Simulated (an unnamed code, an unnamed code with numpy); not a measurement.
# Band extrema and thermoelectric coefficients of SiGe ([001] superlattice of 5 + 5 atomic layers, cell built by hand), part 4 of 4

Aim: where do the bands of SiGe ([001] superlattice of 5 + 5 atomic layers, cell built by hand) have their extrema, how heavy are electrons and holes, and what Seebeck coefficient follows?

unnamed code; DFT r2SCAN, scalar-relativistic, plane waves, PAW; PAW set soft_1.

So far, gap on the ground-state mesh (eV): step 2 (a first look on a coarse mesh) 0.719; step 3 (relaxation, k-mesh 8×8×8) 0.526; step 4 (relaxing the structure, k-mesh 10×10×10) 0.526; step 5 (tight relaxation) 0.525; step 9 (effective masses) 0.525.

The structure was built from a prototype and need not be the compound's stable phase.

## (10) Transport from the interpolated bands

Boltzmann transport with one relaxation time: doping only moves the chemical potential, and τ drops out of the Seebeck and Hall coefficients.

This step: DFT r2SCAN, scalar-relativistic, plane waves, PAW; PAW set soft_1 (unnamed code with numpy post-processing).

This step gave:

- hole density-of-states mass at 300 K: 0.742 m_e, all valleys
- electron density-of-states mass at 300 K: 0.59 m_e, all valleys; rough where light
- gap used: 0.5255 eV

Rigid bands, constant relaxation time; rows that the mesh does not resolve are left out; y agrees with x. Transport, by row, the first 40 of 48 rows:

```csv
T (K),"doping (cm^-3, + holes)",mu - E_VBM (eV),S x (uV/K),S z (uV/K),sigma/tau x (1/(Ω m s)),sigma/tau z (1/(Ω m s)),kappa_e/tau x (W/(m K s)),kappa_e/tau z (W/(m K s)),S² sigma/tau x (W/(m K² s)),S² sigma/tau z (W/(m K² s)),"R_H, B along z (cm³/C)",Lorenz number (1e-8 V²/K²),conductivity mass (m_e),minority/majority carriers,mean S with tau ~ 1/DOS (uV/K)
300,-1.00e21,0.9201,-31.2,-44.1,8.83e19,3.85e19,6.34e14,2.69e14,8.60e10,7.48e10,-0.00255,2.38,0.393,5.60e-18,-15.7
300,-3.00e20,0.7508,-54.4,-147.9,3.38e19,5.75e18,2.42e14,3.60e13,1.00e11,1.26e11,-0.0127,2.37,0.346,1.30e-14,-15.7
300,-1.00e20,0.6408,-94.7,-190.5,1.19e19,4.37e17,7.78e13,7.52e12,1.06e11,1.59e10,-0.051,2.25,0.35,2.70e-12,-63
300,-3.00e19,0.5703,-172.5,-154.8,3.40e18,1.43e17,2.13e13,1.65e12,1.01e11,3.43e9,-0.187,2.12,0.365,1.40e-10,-127.4
300,-1.00e19,0.5291,-255.1,-214.2,1.11e18,5.66e16,6.89e12,4.94e11,7.25e10,2.60e9,-0.574,2.08,0.37,2.10e-9,-199.1
300,-3.00e18,0.4932,-353.6,-306,3.32e17,1.85e16,2.05e12,1.43e11,4.15e10,1.73e9,-1.93,2.07,0.372,2.80e-8,-292.3
300,-1.00e18,0.4633,-446.6,-397.3,1.10e17,6.34e15,6.80e11,4.71e10,2.20e10,1.00e9,-5.81,2.06,0.372,2.60e-7,-383.7
300,-1.00e17,0.4032,-644.2,-593.4,1.10e16,6.43e14,6.82e10,5.04e9,4.58e9,2.26e8,-58.1,2.08,0.372,2.70e-5,-580.5
300,1.00e17,0.1312,664.2,633.1,7.82e15,9.78e15,4.97e10,5.17e10,3.45e9,3.92e9,30.7,1.98,0.333,2.70e-5,605.5
300,1.00e18,0.0711,466.1,435.1,7.84e16,9.76e16,4.95e11,5.19e11,1.70e10,1.85e10,3.06,1.98,0.332,2.60e-7,407.4
300,3.00e18,0.0414,372,341.4,2.37e17,2.92e17,1.51e12,1.57e12,3.28e10,3.40e10,1.01,1.99,0.331,2.80e-8,313.4
300,1.00e19,0.0059,270.4,241.2,8.08e17,9.60e17,5.24e12,5.35e12,5.91e10,5.58e10,0.291,2.05,0.328,2.10e-9,212
300,3.00e19,-0.0346,184.1,157.5,2.53e18,2.77e18,1.74e13,1.68e13,8.58e10,6.88e10,0.0903,2.19,0.324,1.50e-10,124
300,1.00e20,-0.1012,115.8,92.4,8.97e18,8.18e18,6.62e13,5.72e13,1.20e11,6.98e10,0.027,2.42,0.324,3.40e-12,45.2
300,3.00e20,-0.1872,73.3,63.2,2.74e19,2.01e19,1.78e14,1.37e14,1.47e11,8.02e10,0.013,2.2,0.339,4.00e-14,35.6
300,1.00e21,-0.3631,21.4,7.4,7.36e19,4.54e19,5.20e14,3.08e14,3.38e10,2.48e9,0.00477,2.33,0.439,1.30e-17,-1.8
600,-1.00e21,0.9108,-62.7,-91,8.68e19,3.81e19,1.23e15,5.20e14,3.41e11,3.16e11,-0.00281,2.34,0.399,1.10e-9,-27.8
600,-3.00e20,0.7311,-105.5,-203.3,3.20e19,7.11e18,4.32e14,8.61e13,3.56e11,2.94e11,-0.0124,2.22,0.357,1.20e-7,-47.4
600,-1.00e20,0.6163,-167.7,-321.3,1.14e19,1.23e18,1.44e14,2.12e13,3.20e11,1.27e11,-0.0458,2.15,0.353,3.20e-6,-110
600,-3.00e19,0.5275,-258.2,-406,3.42e18,2.80e17,4.18e13,6.97e12,2.28e11,4.62e10,-0.165,2.12,0.356,5.90e-5,-198.4
600,-1.00e19,0.4624,-348.2,-478.8,1.14e18,8.84e16,1.43e13,3.02e12,1.38e11,2.03e10,-0.505,2.23,0.358,6.20e-4,-285.8
600,-3.00e18,0.3976,-443.1,-490.7,3.45e17,2.79e16,6.18e12,2.87e12,6.77e10,6.72e9,-1.66,3.54,0.356,0.0073,-378.9
600,-1.00e18,0.3427,-481.9,-147.9,1.26e17,1.43e16,7.19e12,4.48e12,2.93e10,3.14e8,-4.3,11.8,-,0.06,-413.4
600,-1.00e17,0.2795,-185.4,478.3,5.41e16,2.03e16,1.39e13,3.22e12,1.86e9,4.65e9,-5.35,40.3,-,0.68,-116.5
600,1.00e17,0.2597,31.6,541.5,5.14e16,2.76e16,1.46e13,2.50e12,51400000,8.10e9,-2.57,40.6,-,0.68,76.5
600,1.00e18,0.1965,468.6,524.5,9.84e16,8.76e16,8.50e12,1.65e12,2.16e10,2.41e10,2.14,10.9,-,0.06,409
600,3.00e18,0.1418,464.7,442.9,2.62e17,2.47e17,5.95e12,2.96e12,5.66e10,4.84e10,1.01,3.21,0.331,0.0073,383.1
600,1.00e19,0.0774,374.7,342.8,8.63e17,8.09e17,1.15e13,9.03e12,1.21e11,9.51e10,0.317,2.1,0.334,6.30e-4,290
600,3.00e19,0.0138,285,254,2.61e18,2.36e18,3.23e13,2.66e13,2.12e11,1.52e11,0.107,2.01,0.335,6.20e-5,200.5
600,1.00e20,-0.0692,193.8,167.8,8.80e18,7.28e18,1.05e14,8.34e13,3.31e11,2.05e11,0.0342,1.97,0.34,3.70e-6,113.9
600,3.00e20,-0.1705,119.4,103,2.59e19,1.88e19,2.92e14,2.06e14,3.69e11,2.00e11,0.0135,1.86,0.359,1.70e-7,67.6
600,1.00e21,-0.3559,46.7,28.1,7.10e19,4.26e19,9.18e14,5.34e14,1.55e11,3.36e10,0.00485,2.14,0.458,1.50e-9,19.7
900,-1.00e21,0.8941,-94.1,-131.2,8.50e19,3.82e19,1.79e15,7.57e14,7.53e11,6.59e11,-0.00305,2.31,0.406,9.70e-7,-43.2
900,-3.00e20,0.7009,-150.8,-239.6,3.01e19,8.34e18,5.93e14,1.55e14,6.84e11,4.79e11,-0.0122,2.18,0.37,3.90e-5,-82.6
900,-1.00e20,0.5729,-223.5,-346.9,1.06e19,2.04e18,2.07e14,4.65e13,5.32e11,2.46e11,-0.0419,2.19,0.362,6.10e-4,-153
900,-3.00e19,0.4618,-311.5,-418.7,3.30e18,5.48e17,8.28e13,3.33e13,3.20e11,9.60e10,-0.144,3.1,0.358,0.0085,-240
900,-1.00e19,0.3761,-349.3,-279.2,1.24e18,2.34e17,8.43e13,5.55e13,1.51e11,1.82e10,-0.363,9.21,-,0.072,-278.5
900,-3.00e18,0.3113,-238.5,93.6,6.69e17,2.02e17,1.28e14,6.23e13,3.81e10,1.77e9,-0.469,22.9,-,0.37,-180.2
900,-1.00e18,0.2859,-127.9,228.8,5.83e17,2.27e17,1.43e14,5.58e13,9.54e9,1.19e10,-0.358,27.3,-,0.71,-84.7
900,-1.00e17,0.2739,-64.3,277.7,5.64e17,2.47e17,1.47e14,5.18e13,2.33e9,1.90e10,-0.267,28,-,0.97,-31.3
```

Mean of the diagonal. The Seebeck coefficient by p-type doping:

```csv
p-type doping (cm^-3),300 K (μV/K),600 K (μV/K),900 K (μV/K)
1.0e17,654,202,62.7
1.0e18,456,487,120
3.0e18,362,458,224
1.0e19,261,364,348
3.0e19,175,275,319
1.0e20,108,185,229
3.0e20,69.9,114,147
1.0e21,16.8,40.5,65.8
```

The density of states has structure finer than the step of the table below, so its rows give means over 0.1 eV, whole bins alone (the curve runs from -1.5 to 2.02 eV). Peaks (eV: height): -1.26: 4.78, 2.00: 6.79.

Table of density of states by energy, zero at the valence-band maximum; means over each step:

| energy (eV) | density of states (states/eV/cell) |
| --- | --- |
| -1.4 | 3.70 |
| -1.3 | 4.17 |
| -1.2 | 3.60 |
| -1.1 | 2.71 |
| -1.0 | 2.54 |
| -0.9 | 2.23 |
| -0.8 | 2.06 |
| -0.7 | 1.58 |
| -0.6 | 1.24 |
| -0.5 | 1.16 |
| -0.4 | 1.15 |
| -0.3 | 0.855 |
| -0.2 | 0.768 |
| -0.1 | 0.289 |
| 0.0 | 0.0687 |
| 0.1 | 0 |
| 0.2 | 0 |
| 0.3 | 0 |
| 0.4 | 0 |
| 0.5 | 0.0173 |
| 0.6 | 0.208 |
| 0.7 | 0.373 |
| 0.8 | 0.735 |
| 0.9 | 1.16 |
| 1.0 | 1.44 |
| 1.1 | 1.72 |
| 1.2 | 2.16 |
| 1.3 | 2.91 |
| 1.4 | 3.42 |
| 1.5 | 3.85 |
| 1.6 | 4.38 |
| 1.7 | 4.79 |
| 1.8 | 5.33 |
| 1.9 | 5.63 |

The hot, lightly doped rows show conduction by both carriers. Its onset is set by the gap, which a semilocal level does not get right.

Settings: bands on 12×12×12 points, 1049 star functions (5 a point), sums on 99×99×144; no shift of the gap.

The thermal density-of-states mass of electrons, 0.59 mₑ, differs from 0.39 mₑ from the curvature and the valley count: higher valleys or non-parabolic bands add states within kT.

## (11) Summary of results

```yaml
gap: 0.525 eV, direct
valence_band_maximum: Γ
conduction_band_minimum: Γ
electron_masses_m: 0.187, 0.187, 1.7
hole_masses_along_100_from_the_top_branch_down_m: 1.99, 0.07, 0.247
hole_masses_along_001_from_the_top_branch_down_m: 0.236, 0.236, 0.099
seebeck_coefficient_at_300_k_n_type_1e19_cm_minus3_x_y_z: -255, -255, -214 µV/K
seebeck_coefficient_at_300_k_p_type_1e19_cm_minus3_x_y_z: 270, 270, 241 µV/K
```

In words: SiGe ([001] superlattice of 5 + 5 atomic layers, cell built by hand) has a direct gap of 0.53 eV at this level, from Γ to Γ, with conductivity masses of 0.27 mₑ (from the curvature) for electrons and 0.33 mₑ (thermal average) for holes. The thermal electron mass at 300 K is 0.37 mₑ, far from the curvature value, so the band is not a simple parabola over kT or further valleys take part. The conduction valley is strongly anisotropic: its heaviest mass is 9.1 times its lightest. A second conduction valley lies only 0.179 eV higher and fills at high doping or temperature. The valence top is 2-fold degenerate, so holes have several branches whose masses depend on direction. At 1e20 cm⁻³ and 300 K the power factor over τ is larger for holes, by a factor of 1.4; equal relaxation times are assumed, which favours heavy bands. At low doping and high temperature, carriers excited across this gap cut the Seebeck coefficient and raise the Lorenz number. Between 1e17 and 1e18 cm⁻³ the Seebeck coefficient of holes falls by 198 µV/K, the (k/e) ln 10 = 198 µV/K a decade of a non-degenerate gas. Semilocal functionals usually give gaps that are too small, and light masses that are too light along with them. Spin–orbit coupling is left out, which can shift and split bands of the heavier elements. The PAW files were made for PBE, whichever functional acts on the valence electrons. The cell was built by hand with ideal stacking and relaxed free-standing, without a substrate.

Wall times in the study that this comes from, which may hold more runs than are used here (unnamed code, r2SCAN, SiGe, 10 atoms, cutoff 500 eV), all on 4 threads of Arm Neoverse V2, shared host:

| run | k-mesh | dense mesh | runs | wall time |
| --- | --- | --- | --- | --- |
| SCF | 6×6×6 | – | 1 | 19 s |
| cell relaxation | 8×8×8 | – | 1 | 3.9 min |
| cell relaxation | 10×10×10 | – | 2 | 2.1 to 3.2 min each |
| SCF, dense-mesh levels and bands, from a saved state | 10×10×10 | 12×12×12 | 1 | 2.5 min |
| SCF and states at listed k-points, from a saved state | 10×10×10 | – | 3 | 72 s to 3.2 min each |

Each time is that of one step. Some steps read the files of earlier runs, which need not all be listed here.

[Launcher and loader lines and one remark on files are left out of these logs.]

[Logs are printed without paths, hosts, clocks, repeated set-up lines and the standing remarks that a program may print on its own settings, such as how far it seeks lower states.]

[Hosts, paths, dates, database ids (printed as entryN), source tags and the programs' standing remarks are cut or masked in the printed files.]
